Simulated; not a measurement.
# SnPb (model cell, started as NiAs type): phonon inputs changed, part 2 of 2

Aim: a phonon run on SnPb (model cell, started as NiAs type) at the usual settings, then tests of other inputs against it.

DFT LDA, scalar-relativistic, plane waves, PAW; PAW set soft_1.

So far, highest frequency on the path or at a solved wavevector (cm⁻¹): step 3 (phonons on a q mesh) 118.

The structure was built from a prototype and need not be the compound's stable phase.

### Step 5. Test: a typed displacement of 0.08 Å

The change under test: a typed displacement of 0.08 Å. A short step drowns in force noise and a long one picks up anharmonic terms. Against the base run the input also has finite displacements, to which this key belongs, in place of linear response, in the unit cell.

This step: DFT LDA, scalar-relativistic, plane waves, PAW; PAW set soft_1.

The input, input.yaml:

```yaml
crystal:
  lattice:
    - [4.1061419237, -2.9045e-06, 0.0]
    - [-2.0530684464, 3.5560246697, 0.0]
    - [0.0, 0.0, 8.0239322139]
  atoms:
    - { symbol: Pb, position: [0.0, 0.0, 0.0] }
    - { symbol: Pb, position: [0.0, 0.0, 0.5] }
    - { symbol: Sn, position: [0.3333333333, 0.6666666667, 0.25] }
    - { symbol: Sn, position: [0.6666666667, 0.3333333333, 0.75] }
kpoints:
  mp_grid: { grid: [12, 12, 6] }
hamiltonian:
  xc: lda
  pseudopotentials: { kind: paw, paw: { folder: soft_1 }, xc_functional: pbe }
scf:
  occupations: { method: methfessel_paxton, width: 0.2 }
output:
  eigenvalues: true
phonons:
  method: fd
  supercell: [1, 1, 1]
  amplitude: 0.08
```

The run is started by

```bash
> dft run input.yaml --threads 4 --pin off --max-ram 10240MiB --backend cpu --events-out ev --progress --plain --runs-dir out
```

Numbers of over 12 decimals in the logs are rounded to 6 here.

Output:

```text
[...]
Crystal: 4 atoms, lattice volume = 117.162 Å³
Basis set: ecut = 420 eV, 2283 PW (Γ)
Bands: 34, of which v1, the nominal top of the filled ones, is band 28 counted from 1 (27 counted from 0)
Symmetry: 24 space group operations
k-points: 76 of 864
[...]
SCF iter   1: F=—  HF=-34967.392888 eV  |F-HF|=—  |Δ(HF+E_count)|=         —  Δρ=2.19e-2  dr2=1.18e0  ethr=3.10e-3  ⟨swp⟩=6.9  Hψ=11872  notcnv=0
[...]
SCF iter  10: F=-34966.926273 eV  HF=-34966.926273 eV  |F-HF|=5.09e-11  |Δ(HF+E_count)|=  4.37e-10  S|Δr|=    0.00e0  Δρ=3.03e-7  dr2=1.41e-10  ethr=1.79e-12  ⟨swp⟩=9.2  Hψ=11564  notcnv=0
SCF 1 converged in 10 iterations: F = -34966.926273 eV  dr2 = 1.41e-10
[...]
Symmetry: 2 space group operations
k-points: 242 of 864 (time reversal used)
[...]
SCF iter   9: F=-34966.916999 eV  HF=-34966.916999 eV  |F-HF|=7.28e-12  |Δ(HF+E_count)|=  2.18e-11  S|Δr|=    0.00e0  Δρ=6.75e-8  dr2=6.42e-12  ethr=1.00e-12  ⟨swp⟩=5.0  Hψ=28054  notcnv=0
SCF 2 converged in 9 iterations: F = -34966.916999 eV  dr2 = 6.42e-12
Symmetry: 6 space group operations
k-points: 100 of 864 (time reversal used)
[...]
SCF iter  10: F=-34966.913477 eV  HF=-34966.913477 eV  |F-HF|=2.18e-11  |Δ(HF+E_count)|=  7.28e-12  S|Δr|=    0.00e0  Δρ=9.89e-8  dr2=1.91e-11  ethr=1.00e-12  ⟨swp⟩=5.0  Hψ=12658  notcnv=0
SCF 3 converged in 10 iterations: F = -34966.913477 eV  dr2 = 1.91e-11
k-points: 296 of 864 (time reversal used)
[...]
SCF iter   8: F=-34966.917547 eV  HF=-34966.917547 eV  |F-HF|=3.64e-11  |Δ(HF+E_count)|=  6.55e-11  S|Δr|=    0.00e0  Δρ=2.13e-7  dr2=6.15e-11  ethr=1.00e-12  ⟨swp⟩=5.4  Hψ=38954  notcnv=0
SCF 4 converged in 8 iterations: F = -34966.917547 eV  dr2 = 6.15e-11
[...]
the harmonic batch is solved at displacements of 0.04 Å and a dr2 threshold of 1.0e-9 eV too, to whose constants those of the typed 0.08 Å and 1.0e-9 eV are held (scf.occupations.method, Limitations)
SCF iter   1: F=—  HF=-34967.392888 eV  |F-HF|=—  |Δ(HF+E_count)|=         —  Δρ=2.19e-2  dr2=1.18e0  ethr=3.10e-3  ⟨swp⟩=6.9  Hψ=11872  notcnv=0
[...]
SCF iter  10: F=-34966.926273 eV  HF=-34966.926273 eV  |F-HF|=5.09e-11  |Δ(HF+E_count)|=  4.37e-10  S|Δr|=    0.00e0  Δρ=3.03e-7  dr2=1.41e-10  ethr=1.79e-12  ⟨swp⟩=9.2  Hψ=11564  notcnv=0
SCF 5 converged in 10 iterations: F = -34966.926273 eV  dr2 = 1.41e-10
[...]
SCF iter   8: F=-34966.923957 eV  HF=-34966.923957 eV  |F-HF|=3.64e-11  |Δ(HF+E_count)|=  2.18e-10  S|Δr|=    0.00e0  Δρ=2.21e-7  dr2=8.13e-11  ethr=1.00e-12  ⟨swp⟩=3.8  Hψ=36014  notcnv=0
SCF 6 converged in 8 iterations: F = -34966.923957 eV  dr2 = 8.13e-11
[...]
SCF iter   9: F=-34966.923074 eV  HF=-34966.923074 eV  |F-HF|=0.00e0  |Δ(HF+E_count)|=  3.64e-11  S|Δr|=    0.00e0  Δρ=1.68e-7  dr2=3.81e-11  ethr=1.00e-12  ⟨swp⟩=3.7  Hψ=14170  notcnv=0
SCF 7 converged in 9 iterations: F = -34966.923074 eV  dr2 = 3.81e-11
[...]
SCF iter   8: F=-34966.924095 eV  HF=-34966.924095 eV  |F-HF|=7.28e-12  |Δ(HF+E_count)|=  1.46e-11  S|Δr|=    0.00e0  Δρ=1.68e-7  dr2=3.45e-11  ethr=1.00e-12  ⟨swp⟩=5.8  Hψ=39259  notcnv=0
SCF 8 converged in 8 iterations: F = -34966.924095 eV  dr2 = 3.45e-11
the harmonic batch's force constants are those of the typed 0.08 Å and are borne out by those of 0.04 Å (scf.occupations.method, Limitations); of what is allowed (1 % of a squared frequency or a pattern's product, and what the solves leave) the two part by 0.45
SCF converged after 10 iterations
[...]
Free energy (F): -34966.926273 eV
[...]
Internal energy: -34966.922804 eV  (E = F + TS)
E sigma→0 (E₀):  -34966.925406 eV
Entropy (-TS):   -0.003470 eV (-0.867 meV/atom)
Fermi energy:    10.295929 eV
[...]
--- Band table (eV; the first three rows and the last of 76) ---
  k-point 0: bands = [... 24 lower, 8.9055, 11.0810, 11.0810, 12.5193, 12.5193, 13.3319, 13.3319, 13.4350, ... 2 higher]
  k-point 1: bands = [... 24 lower, 9.6188, 11.1427, 11.1427, 12.3225, 12.3225, 12.9755, 13.5023, 13.5023, ... 2 higher]
  k-point 2: bands = [... 24 lower, 10.6554, 11.3226, 11.3226, 11.9592, 11.9592, 12.3242, 13.8080, 13.8080, ... 2 higher]
  k-point 75: bands = [... 24 lower, 6.6112, 6.6112, 8.7202, 8.7202, 10.4346, 10.4346, 11.1137, 11.1137, ... 2 higher]
--- Phonons: 3 displaced members + reference (amplitude 0.08 Å, Σ member SCF iterations 27) ---
  symmetry images taken by strict's conditions (phonons.symmetry_images: auto; settled by a core's charge or kinetic-energy density on sites where symmetry forbids the force that would show it, while other sites can bear one)
  ASR residual: 1.297e-2 → 0.000e0 eV/Å²; symmetrization residual: 6.498e-3 eV/Å²
  largest component of a force at the reference: 4.6e-17 eV/Å
  ASR residual per site (eV/Å²): 1.29e-2 1.29e-2 1.30e-2 1.30e-2
[...]
zero-point energy: 0.052953 eV/cell   skipped modes (ω ≤ 0): 3   left out of the sums: 1.08e-4 of the cell's modes: C_V's classical limit lies that fraction below 3 k_B per atom; for a crystal, a wire or a layer, F and S can be off by more, and a phonons.interpolated_qmesh denser along its periods is the remedy for the sampling
```

Run time: 2 min. Hardware: 4 threads of Arm Neoverse V1, shared host; peak memory 1.1 GiB; 8.1 min of CPU time.

Numbers from this step:

| Property | Result |
| --- | --- |
| sum-rule residual before enforcement | 0.01297 eV/Å² |
| highest optical mode at the zone centre (no LO-TO term) | 117.9 cm⁻¹ |
| lowest optical zone-centre mode | 54.42 cm⁻¹ |

Patterns of degenerate modes are one choice out of their space. The modes at Γ (shares of kinetic energy by element, %):

```csv
mode,frequency (cm⁻¹),symmetry,Pb %,Sn %
1,0.0,acoustic,64,36
2,0.0,acoustic,64,36
3,0.0,acoustic,64,36
4,54.4,E2u,100,0
5,54.4,E2u,100,0
6,70.8,B2u,100,0
7,80.7,E2g,0,100
8,80.7,E2g,0,100
9,97.0,E1u,36,64
10,97.0,E1u,36,64
11,97.7,B1g,0,100
12,117.9,A2u,36,64
```

With finite displacements and a typed displacement of 0.08 Å in place of linear response, the modes at Γ move by up to 0.2 cm⁻¹.

### Step 6. Test: Fermi-Dirac smearing 0.025 eV

The change under test: Fermi-Dirac smearing 0.025 eV. Smearing changes how the states near the Fermi level or the gap screen a displacement. Against the base run the input also has a 2×2×2 q mesh.

input.yaml, the sections that differ from step 5:

```yaml
scf:
  occupations: { method: fermi_dirac, width: 0.025 }
phonons:
  method: dfpt
  qmesh: [2, 2, 2]
  temperatures: { t_max: 1000, t_step: 50 }
  qpath:
    path:
      - [[0.0, 0.0, 0.0], [0.5, 0.0, 0.0], [0.33333333, 0.33333333, 0.0], [0.0, 0.0, 0.0], [0.0, 0.0, 0.5], [0.5, 0.0, 0.5], [0.33333333, 0.33333333, 0.5], [0.0, 0.0, 0.5]]
      - [[0.5, 0.0, 0.5], [0.5, 0.0, 0.0]]
      - [[0.33333333, 0.33333333, 0.5], [0.33333333, 0.33333333, 0.0]]
    npoints: 10
# crystal, kpoints, hamiltonian, output: as in step 5
```

Output:

```text
Warning: phonons: the dynamical matrix that this run interpolates holds no multipole term above the dipole-dipole one, and a site of this crystal is no centre of inversion, so its interpolated transverse optical and acoustic branches and sound speeds can stay off near Gamma, and the density of states and the thermodynamics with them. What a run solves at a wave vector of phonons.qpoints, Gamma apart, where the deck admits one, is free of this, and under fd what a larger phonons.supercell samples
Engine: dft, aarch64-unknown-linux-gnu
Pseudopotentials: kind: paw
Pseudopotential: Pb, paw, valence charge 14, recommended cutoff 420 eV (normal), soft_1/Pb.paw
Pseudopotential: Sn, paw, valence charge 14, recommended cutoff 420 eV (normal), soft_1/Sn.paw
Functional definition: SPW92
  exchange = slater_x
  correlation = pw_c
Crystal: 4 atoms, lattice volume = 117.162 Å³
Basis set: ecut = 420 eV, 2283 PW (Γ), exchange–correlation on 60×60×108 points (8 copies of the dense FFT grid, shifted against one another)
Bands: 34, of which v1, the nominal top of the filled ones, is band 28 counted from 1 (27 counted from 0)
Symmetry: 24 space group operations
k-points: 76 of 864
Non-local potential: Pb, projectors of the file, l = 0: 2, l = 1: 2, l = 2: 2, l = 3: 1
Non-local potential: Sn, projectors of the file, l = 0: 2, l = 1: 2, l = 2: 2, l = 3: 1
PAW form: soft (Blöchl's): semilocal exchange-correlation on the pseudo side does not see the compensation charge
PAW frozen core: Pb, regenerated for the run's functional, and the local potential with it (the file was generated under x = pbe(κ = 0.804, μ = 0.219515), c = pbe(β = 0.066725))
PAW frozen core: Sn, regenerated for the run's functional, and the local potential with it (the file was generated under x = pbe(κ = 0.804, μ = 0.219515), c = pbe(β = 0.066725))
PAW one-centre angular grid: Pb, 590 points (default); XC on 64 Gauss nodes
PAW one-centre angular grid: Sn, 590 points (default); XC on 64 Gauss nodes
Initial density: superposition of atomic densities (chi_scale 0.1, normalization cell, long waves kept (reshape's long-wave potential 0.00 eV rms))
Initial wavefunctions: pseudopotential atomic-orbital guess
Functional: x = slater, c = lda
SCF iter   1: F=—  HF=-34967.393531 eV  |F-HF|=—  |Δ(HF+E_count)|=         —  Δρ=2.18e-2  dr2=1.18e0  ethr=3.10e-3  ⟨swp⟩=7.7  Hψ=12292  notcnv=0
preconditioner: auto → Kerker (q_TF=auto, 2.412 Å⁻¹)  [metal: Δε(μ)=0.016 eV  Ē_g=17.553 eV  σ=0.025 eV  W_gap=0.16  n_scr=36 (ndim 8)  ℏωp=25.7 eV  f_vac=0.000  D(μ)=2.99/eV (n_scr^D=22)]
SCF iter   2: F=—  HF=-34967.069556 eV  |F-HF|=—  |Δ(HF+E_count)|=   3.24e-1  Δρ=1.21e-2  dr2=3.86e-1  ethr=2.10e-3  ⟨swp⟩=3.0  Hψ=3772  notcnv=0  defer=90
SCF iter   3: F=—  HF=-34966.933206 eV  |F-HF|=—  |Δ(HF+E_count)|=   1.36e-1  Δρ=2.80e-3  dr2=1.84e-2  ethr=6.89e-4  ⟨swp⟩=3.0  Hψ=4835  notcnv=0  defer=90
SCF iter   4: F=—  HF=-34966.927714 eV  |F-HF|=—  |Δ(HF+E_count)|=   5.49e-3  Δρ=4.71e-4  dr2=4.44e-4  ethr=3.29e-5  ⟨swp⟩=3.9  Hψ=4967  notcnv=0  defer=90
SCF iter   5: F=—  HF=-34966.927641 eV  |F-HF|=—  |Δ(HF+E_count)|=   7.34e-5  Δρ=2.19e-4  dr2=1.23e-4  ethr=7.93e-7  ⟨swp⟩=2.0  Hψ=3884  notcnv=0  defer=90
SCF iter   6: F=—  HF=-34966.927621 eV  |F-HF|=—  |Δ(HF+E_count)|=   2.01e-5  Δρ=7.49e-5  dr2=8.55e-6  ethr=2.20e-7  ⟨swp⟩=3.0  Hψ=4646  notcnv=0  defer=90
SCF iter   7: F=—  HF=-34966.927613 eV  |F-HF|=—  |Δ(HF+E_count)|=   7.49e-6  Δρ=1.67e-5  dr2=2.19e-7  ethr=1.53e-8  ⟨swp⟩=2.9  Hψ=3913  notcnv=0  defer=90
SCF iter   8: F=—  HF=-34966.927614 eV  |F-HF|=—  |Δ(HF+E_count)|=   7.00e-7  Δρ=3.57e-6  dr2=2.45e-8  ethr=3.91e-10  ⟨swp⟩=2.1  Hψ=3217  notcnv=0  defer=90
SCF iter   9: F=—  HF=-34966.927614 eV  |F-HF|=—  |Δ(HF+E_count)|=   3.51e-9  Δρ=1.01e-6  dr2=2.15e-9  ethr=4.38e-11  ⟨swp⟩=2.0  Hψ=3849  notcnv=0  defer=90
SCF iter  10: F=—  HF=-34966.927614 eV  |F-HF|=—  |Δ(HF+E_count)|=  4.29e-10  Δρ=3.25e-7  dr2=1.67e-10  ethr=3.84e-12  ⟨swp⟩=2.0  Hψ=3833  notcnv=0  defer=90
SCF iter  11: F=-34966.927614 eV  HF=-34966.927614 eV  |F-HF|=1.46e-11  |Δ(HF+E_count)|=  3.64e-11  Δρ=6.73e-8  dr2=6.06e-12  ethr=1.00e-12  ⟨swp⟩=10.0  Hψ=15272  notcnv=0
SCF 1 converged in 11 iterations: F = -34966.927614 eV  dr2 = 6.06e-12
[...]
eigensolver tolerance schedule: the retry pair's looser diagonalisation over-reported the residual by 112733.69 of it (diagonalisation noise at an unbounded share of the residual, at the tolerance the schedule requests for it); recorded, not acted on — ethr = c·dr2/N_el stays at c = 1.0e-1
[...]
SCF 2 converged in 5 iterations: F = -34966.927614 eV  dr2 = 2.72e-12
phonons: the bands overlap, so this run is a metal and interpolates without the dipole-dipole term. If the crystal is really an insulator or semiconductor, its LO-TO splitting is missing
NSCF: frozen V_eff on 76 k-points
NSCF: frozen V_eff on 436 k-points
DFPT response loops at q = (0, 0, 0) (fractional): preconditioner auto → Kerker (q_TF=auto, 2.412 Å⁻¹) (partly filled bands, converged f_vac=0.000); β = 1.00, the filter's whole step (`scf.mixing.beta` (0.50) is not read by the response loops under this deck's `scf.mixing.preconditioner`; to damp them name `kerker` or `kerker_dos`, under which they read `scf.mixing.beta`, and type it under 1.00, their step now; both keys bind the ground state too); Broyden in place of MSR1
NSCF: frozen V_eff on 872 k-points
DFPT response loops at q = (0, 0, -0.5) (fractional): mixed as the last ones told, above
NSCF: frozen V_eff on 872 k-points
DFPT response loops at q = (0, -0.5, 0) (fractional): mixed as the last ones told, above
```

Wall time 6.4 min (4 threads); peak memory 3.9 GiB.

The run was cut off at the time limit after its SCF cycle had converged; no result of it is taken.

The program's message: “Warning:”

### Step 7. Outcome

| Property | Result |
| --- | --- |
| highest optical mode at the zone centre (no LO-TO term), base | 118 cm⁻¹ |
| lowest optical zone-centre mode, base | 54.4 cm⁻¹ |
| highest optical mode at the zone centre (no LO-TO term), a typed displacement of 0.08 Å | 118 cm⁻¹ |
| lowest optical zone-centre mode, a typed displacement of 0.08 Å | 54.4 cm⁻¹ |

With a path without a q mesh the run was refused at the start: a path without a q mesh. With finite displacements and a typed displacement of 0.08 Å in place of linear response, the modes at Γ move by up to 0.2 cm⁻¹. With Fermi-Dirac smearing 0.025 eV the run was stopped at its time limit after 382 s, which says nothing on the setting. The base run itself has imaginary modes: it ran to its end, but the structure is not a minimum. With no gap, or one that is small against the smearing, the frequencies hang on the k mesh and the smearing, most of all near Kohn anomalies. Spin-orbit coupling is left out, which can matter for the heavy elements here. The PAW files were made for PBE and serve the other functionals too. The starting cell was built on a prototype and not taken from a measurement, so the phase need not exist. These are harmonic frequencies at zero temperature: anharmonic shifts, linewidths and thermal expansion are left out.

[Logs are printed without paths, hosts, clocks, repeated set-up lines and the standing remarks that a program may print on its own settings, such as how far it seeks lower states.]

[Hosts, paths, dates, database ids (printed as entryN), source tags and the programs' standing remarks are cut or masked in the printed files.]
